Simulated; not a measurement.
# Stretching the Na chain started as a zigzag

Aim: how do moment and conductance of the Na chain started as a zigzag follow its length?

Calculated with an electronic-structure code; DFT PBE, plane waves, PAW; relaxation of a chain's period, in the first sound run; inputs show where later runs differ.

**1. Starting point**

The cell holds 2 atoms: 2 Na. Its edges and angles: a = 9.000 Å, b = 7.500 Å, c = 5.570 Å, α = 90.0°, β = 90.0°, γ = 90.0°. Vacuum lies along a and b. The structure's axis is c.

**2. The relaxed wire**

Band widths follow the bond lengths, so the chain is relaxed first. The atoms and the third cell vector are free; the box across stays fixed as vacuum. Moments are seeded so that a magnetic state can form if it lies lower. A Fermi-Dirac smearing is set since the result may be a metal. The pressure printed is a third of the stress's trace over the whole box, vacuum included; only the stress along the axis is relaxed.

Input file input.yaml:

```yaml
crystal:
  lattice:
    - [9.0, 0.0, 0.0]
    - [0.0, 7.5, 0.0]
    - [0.0, 0.0, 5.5696334158]
  atoms:
    - { symbol: Na, position: [0.417738149, 0.5, 0.0], spin: 0.5 }
    - { symbol: Na, position: [0.582261851, 0.5, 0.5], spin: 0.5 }
magnetization:
  spin_polarized: true
kpoints:
  mp_grid: { grid: [1, 1, 15] }
scf:
  occupations: { method: fermi_dirac, width: 0.05 }
hamiltonian:
  xc: pbe
relax:
  cell: { fix: [a, b, alpha, beta, gamma] }
  max_steps: 60
```

Launch:

```sh
$ dft run input.yaml --threads 4 --pin off --max-ram 8192MiB --backend cpu --events-out ev --progress --plain --runs-dir out
```

Numbers of over 12 decimals in the logs are rounded to 6 here.

Output:

```text
Engine: dft, aarch64-unknown-linux-gnu
Pseudopotentials: kind: paw
Pseudopotential: Na, paw, valence charge 9, recommended cutoff 420 eV (normal), Na.paw
Functional definition: PBE
  parameter kappa = 0.804
  parameter beta = 0.066725
  exchange = pbe_x(kappa = kappa, mu = beta*pi^2/3)
  correlation = pbe_c(beta = beta)
Crystal: 2 atoms, lattice volume = 375.950 Å³
Basis set: ecut = 420 eV, 7369 PW (Γ), exchange–correlation on 128×108×80 points (8 copies of the dense FFT grid, shifted against one another)
Bands: 14, of which v1, the nominal top of the filled ones, is band 9 counted from 1 (8 counted from 0)
Symmetry: 8 space group operations
Space group: Pmma (ITA 51), of the structure as read, at distance tolerance 7.2e-5 Å
Magnetic group: BNS 51.289 (UNI 387), of the structure as read, at distance tolerance 7.2e-5 Å
k-points: 8 of 15
Non-local potential: Na, projectors of the file, l = 0: 3, l = 1: 2, l = 2: 1
PAW form: soft (Blöchl's): semilocal exchange-correlation on the pseudo side does not see the compensation charge
PAW one-centre angular grid: Na, 110 points (default); XC on 64 Gauss nodes
Initial density: superposition of atomic densities (neutral atoms: chi_scale 0, normalization atom)
Starting moments: Σ|m| = 1 μB on 2 of 2 sites
Initial wavefunctions: pseudopotential atomic-orbital guess
Functional: x = pbe(κ = 0.804, μ = 0.219515), c = pbe(β = 0.066725)
iter 1 solved again at ethr=6.63e-4 eV; its pass at ethr=3.10e-3 eV (dr2=1.19e-1 eV) is discarded
SCF iter   1: F=—  HF=-2971.674989 eV  |F-HF|=—  |Δ(HF+E_count)|=         —  Δρ=1.61e-2 (↑1.61e-2 ↓1.53e-2)  dr2=1.22e-1  dr2_m=8.46e-1  M=0.023 μB ∫|m|=0.060 μB  β_m=0.30  ethr=6.63e-4  ⟨swp⟩=1.0  Hψ=1628  notcnv=0
preconditioner: auto → Resta (q_TF=auto, 1.644 Å⁻¹)  ε∞=1.8  [insulator: Δε(μ)=0.220 eV  Ē_g=3.078 eV  σ=0.050 eV  W_gap=0.80  n_scr=32 (ndim 8)  ℏωp=2.7 eV  f_vac=0.552  D(μ)=0.56/eV (n_scr^D=0)  ε∞_Penn≈1.8  vacuum switching on, ρ_ref=6.9e-4 e/Å³]
spin=Collinear: Resta preconditioning applied to the charge; magnetization (m = ρ↑ − ρ↓) channel mixes plain (no charge-response kernel on spin).
SCF iter   2: F=—  HF=-2971.761908 eV  |F-HF|=—  |Δ(HF+E_count)|=   8.69e-2  Δρ=1.14e-2 (↑1.14e-2 ↓1.10e-2)  dr2=6.43e-2  dr2_m=4.28e-1  M=0.015 μB ∫|m|=0.044 μB  β_m=0.30  ethr=6.63e-4  ⟨swp⟩=1.9  Hψ=256  notcnv=0
SCF iter   3: F=—  HF=-2971.806659 eV  |F-HF|=—  |Δ(HF+E_count)|=   4.48e-2  Δρ=8.09e-3 (↑7.80e-3 ↓8.09e-3)  dr2=8.77e-4  dr2_m=2.18e-1  M=0.010 μB ∫|m|=0.032 μB  β_m=0.30  ethr=3.57e-4  ⟨swp⟩=3.8  Hψ=412  notcnv=0
SCF iter   4: F=—  HF=-2971.831210 eV  |F-HF|=—  |Δ(HF+E_count)|=   2.46e-2  Δρ=5.72e-3 (↑5.60e-3 ↓5.72e-3)  dr2=4.41e-4  dr2_m=1.10e-1  M=0.007 μB ∫|m|=0.023 μB  β_m=0.30  ethr=4.87e-6  ⟨swp⟩=2.5  Hψ=431  notcnv=0
SCF iter   5: F=—  HF=-2971.844016 eV  |F-HF|=—  |Δ(HF+E_count)|=   1.28e-2  Δρ=4.05e-3 (↑4.05e-3 ↓4.01e-3)  dr2=9.90e-5  dr2_m=5.60e-2  M=0.005 μB ∫|m|=0.017 μB  β_m=0.30  ethr=2.45e-6  ⟨swp⟩=2.7  Hψ=442  notcnv=0
SCF iter   6: F=—  HF=-2971.850536 eV  |F-HF|=—  |Δ(HF+E_count)|=   6.52e-3  Δρ=2.88e-3 (↑2.87e-3 ↓2.88e-3)  dr2=4.04e-5  dr2_m=2.85e-2  M=0.004 μB ∫|m|=0.013 μB  β_m=0.30  ethr=5.50e-7  ⟨swp⟩=2.0  Hψ=418  notcnv=0
Mixer restart at iter 6: flushing history
spin-set hold released at iteration 6 (site moments contracting): the magnetisation degrees of freedom join the quasi-Newton model from the next iteration; the mixer history was flushed
SCF iter   7: F=—  HF=-2971.853882 eV  |F-HF|=—  |Δ(HF+E_count)|=   3.35e-3  Δρ=2.06e-3 (↑2.05e-3 ↓2.06e-3)  dr2=2.45e-5  dr2_m=1.45e-2  M=0.003 μB ∫|m|=0.009 μB  β_m=0.65  ethr=2.24e-7  ⟨swp⟩=2.0  Hψ=368  notcnv=0
SCF iter   8: F=—  HF=-2971.857536 eV  |F-HF|=—  |Δ(HF+E_count)|=   3.65e-3  Δρ=2.31e-5 (↑2.30e-5 ↓2.31e-5)  dr2=1.15e-6  dr2_m=1.78e-6  M=0.000 μB ∫|m|=0.001 μB  β_m=0.82  ethr=1.36e-7  ⟨swp⟩=2.1  Hψ=423  notcnv=0
SCF iter   9: F=—  HF=-2971.857598 eV  |F-HF|=—  |Δ(HF+E_count)|=   6.20e-5  Δρ=5.69e-6 (↑5.69e-6 ↓5.52e-6)  dr2=2.78e-7  dr2_m=9.78e-8  M=0.000 μB ∫|m|=0.000 μB  β_m=0.91  ethr=6.42e-9  ⟨swp⟩=2.4  Hψ=375  notcnv=0
SCF iter  10: F=—  HF=-2971.857618 eV  |F-HF|=—  |Δ(HF+E_count)|=   1.94e-5  Δρ=6.72e-7 (↑6.72e-7 ↓4.63e-7)  dr2=1.82e-8  dr2_m=3.19e-10  M=0.000 μB ∫|m|=0.000 μB  β_m=0.96  ethr=5.56e-10  ⟨swp⟩=4.8  Hψ=608  notcnv=0
SCF iter  11: F=-2971.857619 eV  HF=-2971.857619 eV  |F-HF|=1.29e-8  |Δ(HF+E_count)|=   1.55e-6  Δρ=2.40e-7 (↑2.16e-7 ↓2.40e-7)  dr2=4.49e-10  dr2_m=1.14e-12  M=-0.000 μB ∫|m|=0.000 μB  ethr=1.01e-10  ⟨swp⟩=4.0  Hψ=530  notcnv=0
WARN: the starting moments were not kept: the SCF closed with an absolute magnetisation of 1.8e-6 μB, where they sum to 1 μB in size (2 sites). That is at most 0.1 of that sum. Measured as dr2_m measures the in/out step, that magnetisation stands 1.1e-13 eV from none, at or under the dr2_threshold of 1.0e-7 eV: it is no larger than a step whose dr2_m would equal this threshold. The system may hold no moment; this SCF [...]
SCF 1 converged in 11 iterations: F = -2971.857619 eV  dr2 = 4.49e-10
  greatest PAW one-centre occupation: 0.999 electrons in one spin orbital (limit 2), on the Na atom at site 1 (counted from 0), in its partial waves of l = 0
relax step   1: F+E_penalty+E_count = -2971.85761919 eV  Δ(F+E_penalty+E_count) = +0.000e0 eV  max|allowed force component| = 2.030e-1 eV/Å  Δτ_max = 0.0000 Å  P = -0.069 GPa  Ω = 375.950 Å³  fix = [a, b, alpha, beta, gamma]  reactions: a -0.026, b -0.353 GPa  (11 SCF iters, dr2 threshold 1.00e-7 eV, accepted)
Crystal: 2 atoms, lattice volume = 374.390 Å³
Basis set: ecut = 420 eV, 7349 PW (Γ), exchange–correlation on 128×108×80 points (8 copies of the dense FFT grid, shifted against one another)
Initial density: handed on by an earlier stage of this run
Starting moments: Σ|m| = 1 μB on 2 of 2 sites; this step starts from the density that it was given
Initial wavefunctions: those handed on with the density
iter 1 solved again at ethr=1.21e-6 eV; its pass at ethr=3.10e-3 eV (dr2=2.17e-4 eV) is discarded
SCF iter   1: F=—  HF=-2971.863535 eV  |F-HF|=—  |Δ(HF+E_count)|=         —  Δρ=2.17e-3 (↑2.17e-3 ↓2.12e-3)  dr2=2.83e-4  dr2_m=1.57e-2  M=-0.000 μB ∫|m|=0.010 μB  β_m=0.30  ethr=1.21e-6  ⟨swp⟩=2.7  Hψ=1713  notcnv=0
preconditioner: auto → Resta (q_TF=auto, 1.645 Å⁻¹)  ε∞=1.8  [insulator: Δε(μ)=0.324 eV  Ē_g=2.991 eV  σ=0.050 eV  W_gap=0.92  n_scr=32 (ndim 8)  ℏωp=2.7 eV  f_vac=0.578  D(μ)=0.39/eV (n_scr^D=0)  ε∞_Penn≈1.8  vacuum switching on, ρ_ref=6.5e-4 e/Å³]
[...]
SCF 3 converged in 8 iterations: F = -2971.923314 eV  dr2 = 2.64e-10
relax step   3: F+E_penalty+E_count = -2971.92331355 eV  Δ(F+E_penalty+E_count) = -4.651e-2 eV  max|allowed force component| = 5.268e-2 eV/Å  Δτ_max = 0.1934 Å  P = -0.231 GPa  Ω = 367.986 Å³  energy of the carried Pulay correction = +2.301e-5 eV  fix = [a, b, alpha, beta, gamma]  reactions: a -0.172, b -0.369 GPa  (8 SCF iters, dr2 threshold 2.00e-7 eV, accepted)
[...]
relax step   4: F+E_penalty+E_count = -2971.95253314 eV  Δ(F+E_penalty+E_count) = -2.922e-2 eV  max|allowed force component| = 5.109e-3 eV/Å  Δτ_max = 0.1455 Å  P = -0.298 GPa  Ω = 349.189 Å³  energy of the carried Pulay correction = +7.932e-5 eV  fix = [a, b, alpha, beta, gamma]  reactions: a -0.292, b -0.389 GPa  (7 SCF iters, dr2 threshold 1.73e-7 eV, accepted)
[...]
relax step   5: F+E_penalty+E_count = -2971.97291245 eV  Δ(F+E_penalty+E_count) = -2.038e-2 eV  max|allowed force component| = 2.698e-2 eV/Å  Δτ_max = 0.0848 Å  P = -0.324 GPa  Ω = 330.997 Å³  energy of the carried Pulay correction = +1.367e-4 eV  fix = [a, b, alpha, beta, gamma]  reactions: a -0.379, b -0.407 GPa  (8 SCF iters, dr2 threshold 1.13e-7 eV, accepted)
[...]
relax step   6: F+E_penalty+E_count = -2971.98657999 eV  Δ(F+E_penalty+E_count) = -1.367e-2 eV  max|allowed force component| = 2.195e-2 eV/Å  Δτ_max = 0.0475 Å  P = -0.311 GPa  Ω = 312.687 Å³  energy of the carried Pulay correction = +1.975e-4 eV  fix = [a, b, alpha, beta, gamma]  reactions: a -0.426, b -0.423 GPa  (7 SCF iters, dr2 threshold 8.57e-8 eV, accepted)
[...]
relax step   7: F+E_penalty+E_count = -2971.98903339 eV  Δ(F+E_penalty+E_count) = -2.453e-3 eV  max|allowed force component| = 1.515e-3 eV/Å  Δτ_max = 0.0038 Å  P = -0.282 GPa  Ω = 304.324 Å³  energy of the carried Pulay correction = +2.264e-4 eV  fix = [a, b, alpha, beta, gamma]  reactions: a -0.409, b -0.429 GPa  (7 SCF iters, dr2 threshold 3.01e-8 eV, accepted)
Basis set: ecut = 420 eV, 5957 PW (Γ), exchange–correlation on 128×108×64 points (8 copies of the dense FFT grid, shifted against one another)
Initial wavefunctions: pseudopotential atomic-orbital guess (no wavefunctions were taken with the density)
iter 1 solved again at ethr=9.96e-8 eV; its pass at ethr=3.10e-3 eV (dr2=1.79e-5 eV) is discarded
SCF iter   1: F=—  HF=-2971.988391 eV  |F-HF|=—  |Δ(HF+E_count)|=         —  Δρ=3.49e-5 (↑3.49e-5 ↓3.49e-5)  dr2=1.79e-6  dr2_m=8.84e-12  M=-0.000 μB ∫|m|=0.000 μB  β_m=0.30  ethr=9.96e-8  ⟨swp⟩=3.2  Hψ=1896  notcnv=0
preconditioner: auto → Resta (q_TF=auto, 1.703 Å⁻¹)  ε∞=2.0  [insulator: Δε(μ)=0.446 eV  Ē_g=2.985 eV  σ=0.050 eV  W_gap=0.98  n_scr=26 (ndim 8)  ℏωp=3.0 eV  f_vac=0.527  D(μ)=0.15/eV (n_scr^D=0)  ε∞_Penn≈2.0]
spin=Collinear: Resta preconditioning applied to the charge; magnetization (m = ρ↑ − ρ↓) channel mixes plain (no charge-response kernel on spin).
SCF iter   2: F=—  HF=-2971.988392 eV  |F-HF|=—  |Δ(HF+E_count)|=   1.51e-6  Δρ=2.38e-5 (↑2.38e-5 ↓2.38e-5)  dr2=7.93e-7  dr2_m=4.67e-12  M=-0.000 μB ∫|m|=0.000 μB  β_m=0.55  ethr=9.94e-9  ⟨swp⟩=1.8  Hψ=300  notcnv=0
SCF iter   3: F=—  HF=-2971.988394 eV  |F-HF|=—  |Δ(HF+E_count)|=   2.08e-6  Δρ=3.80e-6 (↑3.80e-6 ↓3.79e-6)  dr2=2.43e-8  dr2_m=1.64e-13  M=-0.000 μB ∫|m|=0.000 μB  β_m=0.65  ethr=4.40e-9  ⟨swp⟩=3.0  Hψ=390  notcnv=0
SCF iter   4: F=—  HF=-2971.988394 eV  |F-HF|=—  |Δ(HF+E_count)|=   6.52e-8  Δρ=1.42e-7 (↑1.42e-7 ↓1.42e-7)  dr2=5.87e-10  dr2_m=3.59e-15  M=-0.000 μB ∫|m|=0.000 μB  β_m=0.83  ethr=1.35e-10  ⟨swp⟩=3.0  Hψ=336  notcnv=0
SCF iter   5: F=—  HF=-2971.988394 eV  |F-HF|=—  |Δ(HF+E_count)|=   1.92e-8  Δρ=2.22e-8 (↑2.18e-8 ↓2.22e-8)  dr2=3.16e-11  dr2_m=1.09e-15  M=0.000 μB ∫|m|=0.000 μB  β_m=0.91  ethr=3.26e-12  ⟨swp⟩=2.0  Hψ=240  notcnv=0
SCF iter   6: F=-2971.988394 eV  HF=-2971.988394 eV  |F-HF|=1.14e-11  |Δ(HF+E_count)|=  6.18e-11  Δρ=6.11e-9 (↑6.09e-9 ↓6.11e-9)  dr2=3.10e-12  dr2_m=2.38e-17  M=-0.000 μB ∫|m|=0.000 μB  ethr=1.00e-12  ⟨swp⟩=5.1  Hψ=748  notcnv=0
the starting moments were not kept: the SCF closed with an absolute magnetisation of 3.4e-8 μB, where they sum to 1 μB in size (2 sites). That is at most 0.1 of that sum. Measured as dr2_m measures the in/out step, that magnetisation stands 7.2e-17 eV from none, at or under the dr2_threshold of 2.0e-11 eV: it is no larger than a step whose dr2_m would equal this threshold.
SCF 8 converged in 6 iterations: F = -2971.988394 eV  dr2 = 3.10e-12
relax step   8: F+E_penalty+E_count = -2971.98839427 eV  Δ(F+E_penalty+E_count) = +6.391e-4 eV  max|allowed force component| = 1.652e-3 eV/Å  Δτ_max = 0.0000 Å  P = -0.282 GPa  Ω = 304.324 Å³  fix = [a, b, alpha, beta, gamma]  reactions: a -0.408, b -0.428 GPa  stress off target by 8.80e-3 GPa on what of the cell is left free  SCF on the basis re-selected at this cell (its energy is not comparable with the rows above)  (6 SCF iters)
basis re-selected at this cell: Δ(F+E_penalty+E_count) = +6.391e-4 eV, ΔP = +0.001 GPa vs the last step (what re-selecting the basis moved, of the pressure what is left beyond the Pulay correction that the steps carried, after the strain that the cell walked since its last selection, with what the two solves' SCF thresholds leave and, on support functions, any second-order correction that the steps lacked; it is no measure of the basis error at this ecutwfc). The dense FFT grid was sized anew with the basis: this SCF ran on 64×54×32 points, the steps before it on 64×54×40, so part of this shift can come from that change (see relax.cell in the input reference). [rest of the remark cut]
SCF converged after 6 iterations
Magnetization: -0.0000 μB (9.0000 up, 9.0000 down)
Absolute magnetization: 0.0000 μB (∫|ρ↑−ρ↓|, with the PAW one-centre terms)
Spin contamination: 0.0000 ħ² per cell (⟨S²⟩ above its minimum at these occupations)
Per-site moments (μB) at R_I (Å): [(-1.273153547909497e-9, 1.400448), (-1.273153696199278e-9, 1.400448)]
Free energy (F): -2971.988394 eV
Harris-Foulkes:  -2971.988394 eV  (|F-HF|=1.14e-11)
Internal energy: -2971.986237 eV  (E = F + TS)
E sigma→0 (E₀):  -2971.987316 eV
Entropy (-TS):   -0.002157 eV (-1.079 meV/atom)
Fermi energy:    -1.125159 eV
--- Per-component energies (eV) ---
  E_band       = -549.519944
  E_kinetic    = 238.948623
  E_local      = -3951.098609  (includes V_loc(G=0)·N_el)
  E_nonlocal   = 230.017111
  E_hartree    = 1554.644058
  E_xc         = -75.197472
  E_vxc        = -96.557677  (∫ρ·V_xc dr)
  E_paw        = -526.411666  (= ΣΔE_a)
  E_vpaw       = -80.117389  (= ΣTr[D̂ρ^β])
  E_aug_tail   = -0.000062  (compensation charges beyond the density's cutoff)
  E_ewald      = -442.888220
  E_smearing   = -0.002157  (= −TS)
  E_closure    = -0.000000  (closes the sum)
  Σ components = -2971.988394   (vs F -2971.988394, Δ=0.00e0)
--- Forces (eV/Å), atoms counted from 1 ---
  atom   1  Na     0.00165225     0.00000000    -0.00000000
  atom   2  Na    -0.00165225     0.00000000     0.00000000
  max |Σ_I F_I| component: 0.00e0 eV/Å
--- Stress (GPa, compression-positive) ---
       -0.408183      -0.000000       0.000000
       -0.000000      -0.427777       0.000000
        0.000000       0.000000      -0.008797
  P = ⅓ Tr σ = -0.2816 GPa (-2.816 kbar)
--- Relaxed structure (7 steps of the walk, 7 accepted, 1 SCFs on fresh bases) ---
  F+E_penalty+E_count = -2971.98839427 eV   max|allowed force component| = 1.652e-3 eV/Å   (the final SCF, on the basis selected at the relaxed cell)
  cell:  # Å, volume = 304.3244 Å³
    - [9.0, 0.0, 0.0]
    - [0.0, 7.5, 0.0]
    - [0.0, 0.0, 4.508509]
  atoms:
    - { symbol: Na, position: [0.358966, 0.5, 0.0] }
    - { symbol: Na, position: [0.641034, 0.5, 0.500000] }
```

Run time: 31 s. Hardware: 4 threads of Arm Neoverse V2, shared host; peak memory 0.53 GiB; 48 s of CPU time.

The steps of the relaxation:

```
step  energy less that of the first step (eV)  largest force component (eV/Å)  pressure (GPa)  volume (Å³)
   1                                   0.0000                          0.2030           -0.07       375.95
   2                                  -0.0192                          0.1751           -0.10       374.39
   3                                  -0.0657                          0.0527           -0.23       367.99
   4                                  -0.0949                          0.0051           -0.30       349.19
   5                                  -0.1153                          0.0270           -0.32       331.00
   6                                  -0.1290                          0.0220           -0.31       312.69
   7                                  -0.1314                          0.0015           -0.28       304.32
  8*                                  -0.1308                          0.0017           -0.28       304.32
```

Relaxation steps marked * repeat the geometry before them on a plane-wave basis chosen anew for their cell, so energy and pressure can jump there.

Forces are held to the 8 operations that the run works with; a distortion that breaks them can't arise in this run.

```
cell as run  before  after   change
      c (Å)   5.570  4.509  -19.1 %
```

The atoms that moved most (Å, along periodic axes as changes of fractional coordinates times the final cell, across vacuum about the mean position):

```
atom      dx     dy     dz  length
 Na1  -0.529  0.000  0.000   0.529
 Na2   0.529  0.000  0.000   0.529
```

Final coordinates:

```cif
data_structure
_symmetry_space_group_name_H-M 'P 1'
_symmetry_Int_Tables_number 1
_cell_length_a 9.0000
_cell_length_b 7.5000
_cell_length_c 4.5085
_cell_angle_alpha 90.000
_cell_angle_beta 90.000
_cell_angle_gamma 90.000
_cell_volume 304.32
loop_
_atom_site_label
_atom_site_type_symbol
_atom_site_fract_x
_atom_site_fract_y
_atom_site_fract_z
_atom_site_occupancy
Na1 Na 0.35897 0.50000 0.00000 1
Na2 Na 0.64103 0.50000 0.50000 1
```

This step gave:

| Quantity | Value |
| --- | --- |
| energy at zero smearing | -2971.9873 eV |
| cell length along the wire | 4.509 Å |

The cell's length comes to 4.509 Å with no moment. That is -19 % against the start, more than a small adjustment.

(Part 1 of 4 ends here.)

[Logs are printed without paths, hosts, clocks, repeated set-up lines and the standing remarks that a program may print on its own settings, such as how far it seeks lower states.]

[Hosts, paths, dates, database ids (printed as entryN), source tags and the programs' standing remarks are cut or masked in the printed files.]
